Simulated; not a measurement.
# Band gap of PtS2/PtS2 (1T bilayer) from density functionals to GW, part 2 of 2

What gap does each level of theory give for PtS2/PtS2 (1T bilayer), and in what time?

Density functionals, hybrids and G0W0, plane waves, PAW. Known limits of the many-body steps: finite bands, screening cutoff and k mesh; no spin-orbit coupling in G0W0; no spin polarisation.

So far. Step 3 (PBE+SOC on the 6×6×1 mesh): Over mesh and listed points the gap is 1.053 eV, from k = (0.067, 0.067, 0.000) to k = (0.250, 0.000, 0.000). The least direct gap found is 1.381 eV, at k = (0.200, 0.000, 0.000). On the 6×6×1 mesh alone the same run gives 1.298 eV, so that mesh misses an edge of PBE+SOC: 1.298 − 1.053 = +0.245 eV.

## 5. G0W0@PBE, 6×6×1 mesh, 617 empty bands, screening to 75 eV, PAW set soft_1 files

G0W0 replaces the xc potential by a self-energy built once from the orbitals of the start. Levels are corrected in the window of bands that the input names, at points of the mesh.

This step: G0W0 on PBE, plane waves, PAW; PAW set soft_1.

Contents of input.yaml:

```yaml
crystal:
  lattice:
    - [3.5482051191, 0.0, 0.0]
    - [-1.7741025596, 3.072835771, 0.0]
    - [0.0, 0.0, 38.4]
  atoms:
    - { symbol: Pt, position: [0.0, 0.0, 0.4332705896] }
    - { symbol: S, position: [0.3333333333, 0.6666666667, 0.4651733962] }
    - { symbol: S, position: [0.6666666667, 0.3333333333, 0.4009256785] }
    - { symbol: Pt, position: [0.3333333333, 0.6666666667, 0.5667712409] }
    - { symbol: S, position: [0.0, 0.0, 0.5990743215] }
    - { symbol: S, position: [0.6666666667, 0.3333333333, 0.53471209] }
  periodic: [true, true, false]
kpoints:
  mp_grid: { grid: [6, 6, 1] }
hamiltonian:
  xc: pbe
  pseudopotentials: { kind: paw, paw: { folder: soft_1 } }
scf:
  occupations: { method: fixed }
  convergence: { dr2_threshold: 1.0e-10 }
gw:
  n_empty_bands: 617
  ecut_chi: 75.0
  qp_bands: [v2, c2]
  qp_kpoints: band_edges
  screening: { model: contour_deformation }
```

On the command line:

```bash
dft run input.yaml --threads 4 --pin off --max-ram 17510MiB --backend cpu --events-out ev --progress --plain --runs-dir out
```

Numbers of over 12 decimals in the logs are rounded to 6 here.

Output:

```text
[...]
Crystal: 6 atoms, lattice volume = 418.677 Å³
Basis set: ecut = 420 eV, 8067 PW (Γ)
Bands: 36, of which v1, the nominal top of the filled ones, is band 30 counted from 1 (29 counted from 0)
Symmetry: 6 space group operations
[...]
k-points: 7 of 36 (time reversal used)
[...]
1    32     -4.1124   -16.3810    -2.9103   -19.8335  0.7262    -3.5599    -3.5701  root
[...]
6    29     -6.9684   -25.3861     3.4665   -21.6620  0.7053    -7.2285    -7.2260  root
     6    30     -6.9552   -25.2396     3.4494   -21.5253  0.7044    -7.2229    -7.2201  root
     6    31     -4.4823   -16.7012    -3.0834   -20.3543  0.7255    -3.9018    -3.9126  root
     6    32     -4.2774   -16.2238    -3.2416   -20.0266  0.7215    -3.7048    -3.7162  root
[key lines of the parts left out:]
SCF converged after 16 iterations
Free energy (F): -28659.801147 eV
Fermi energy:    -5.802429 eV
```

It took 10 min on 4 threads of Arm Neoverse V2, shared host; peak memory 7.4 GiB; 39 min of CPU time.

This step gave:

```
bands summed                                    : 647
plane waves in the screening matrix             : 673
G0W0 gap over the corrected points              : 2.052 eV
k of the valence top                            : 0, 0.1667, 0
k of the conduction bottom                      : 0.1667, 0.1667, 0
starting gap on the mesh                        : 1.320 eV
Z at the valence top                            : 0.7210
Z at the conduction bottom                      : 0.7281
least direct G0W0 gap over the corrected points : 2.167 eV
```

Over 6 of 7 irreducible mesh points the G0W0 gap is 2.052 eV, from k = (0.000, 0.167, 0.000) to k = (0.167, 0.167, 0.000). The PBE gap of this run on the mesh is 1.320 eV. Other states bound it: the two that bound the G0W0 gap lie 1.347 eV apart in PBE, so state for state the correction is 2.052 − 1.347 = +0.705 eV, while gap against gap it is 2.052 − 1.320 = +0.732 eV.

## 6. Gap and time by level

Each gap is the least one over the points named; times are wall times on shared hosts, not benchmarks. A G0W0 time includes the run's own self-consistent start. Runs with listed points see these and the mesh alone, so an edge that moves elsewhere is missed. Rows marked * are further runs, not shown as steps, whose inputs differ from the G0W0 step on the same start in the columns given; solver thresholds can differ too.

| level | mesh | files, cutoff | bands summed, screening | points | gap (eV) | valence top | conduction bottom | least direct gap (eV) | time |
| --- | --- | --- | --- | --- | --- | --- | --- | --- | --- |
| PBE | 6×6×1 | soft_1 PAW, 420 eV | - | mesh and path | 1.036 | (0.067, 0.067, 0.000) | (0.250, 0.000, 0.000) | 1.395 | 8.2 s |
| PBE+SOC | 6×6×1 | soft_1 PAW, 420 eV | - | mesh and listed points | 1.053 | (0.067, 0.067, 0.000) | (0.250, 0.000, 0.000) | 1.381 | 37 s |
| HSE06 | 6×6×1 | soft_1 PAW, 420 eV | - | mesh and listed points | 1.741 | (0.067, 0.067, 0.000) | (0.250, 0.000, 0.000) | 2.141 | 2.5 min |
| G0W0@PBE* | 6×6×1 | soft_1 PAW, 420 eV | 279, 41 eV | 6 of 7 irreducible mesh points | 1.990 | (0.000, 0.167, 0.000) | (0.167, 0.167, 0.000) | 2.108 | 2.2 min |
| G0W0@PBE | 6×6×1 | soft_1 PAW, 420 eV | 647, 75 eV | 6 of 7 irreducible mesh points | 2.052 | (0.000, 0.167, 0.000) | (0.167, 0.167, 0.000) | 2.167 | 10 min |

## 7. Results

```
PBE, over mesh and path                                          : 1.036 eV
PBE+SOC, over mesh and listed points                             : 1.053 eV
HSE06, over mesh and listed points                               : 1.741 eV
G0W0@PBE (647 bands, 6×6×1), over 6 of 7 irreducible mesh points : 2.052 eV
known limits                                                     : finite bands, screening cutoff and k mesh; no spin-orbit coupling in G0W0; no spin polarisation
```

What this shows: The rows run from 1.036 eV (PBE) to 2.052 eV (G0W0@PBE (647 bands, 6×6×1)). They differ in bands and screening cutoff of G0W0 and the points over which the gap was sought as well as in level, so only pairs that share these are like for like. PBE+SOC against PBE: 1.053 − 1.036 = +0.017 eV, with the same mesh, set of files (read in its fully relativistic form for the spin-orbit run) and cutoff, and both edges at the same k points. The spin-orbit run sees mesh and listed points alone, so its gap is an upper bound: the coupling can move an edge off these points, the more so as this crystal has no centre of inversion, and the change over the zone, its sign included where it is small, is not known. HSE06 against PBE: 1.741 − 1.036 = +0.705 eV, with the same mesh, files and cutoff, and both edges at the same k points. G0W0@PBE (647 bands, 6×6×1) moves the gap of its own start on the mesh by 2.052 − 1.320 = +0.732 eV, with other states at the edges (they lie 1.347 eV apart at the start). Over mesh and path, PBE puts the valence top at k = (0.067, 0.067, 0.000) and conduction bottom at k = (0.250, 0.000, 0.000), where no G0W0 correction was computed. The G0W0 gap over the whole zone is therefore not known from this run; at its settings it can only be equal to or under the 2.052 eV found, and no correction is carried over from another point. For the start itself the gap is 1.036 eV over mesh and path and 1.320 eV on the mesh of the G0W0 run. What spin-orbit coupling does to the G0W0 levels was not computed, so no sum with the G0W0 gap is formed. For G0W0@PBE: from 279 bands and 41 eV to 647 bands and 75 eV the gap moves by 2.052 − 1.990 = +0.062 eV; bands and screening cutoff rise together, so their parts are not told apart. Two runs can't test a law of convergence, so the limit is not known. The G0W0 runs are scalar-relativistic. The runs have no spin polarisation, and the cell holds Pt; whether a magnetic state lies lower is not shown here. Where d states form a band edge, one-shot GW is known to depend on its start; the orbital character of the edges was not analysed here. No pair of G0W0 runs that differ in the mesh alone is shown (6×6×1 is a supercell whose nearest images lie 21 Å apart), so the error from the mesh is not known here. G0W0 is shown with one set of atomic data (soft_1 PAW), so the error from the files is not known here.

[Paths, hosts, dates, memory and timing lines, banners, echoed tables and standing remarks are left out of the program output.]

[Logs are printed without paths, hosts, clocks, repeated set-up lines and the standing remarks that a program may print on its own settings, such as how far it seeks lower states.]

[Runs of the session that timed out or met a known fault of the program may be left out.]

[Cells called generated may have been cut or substituted from an entry of the Crystallography Open Database or the Materials Project.]

[Hosts, paths, dates, database ids (printed as entryN), source tags and the programs' standing remarks are cut or masked in the printed files.]
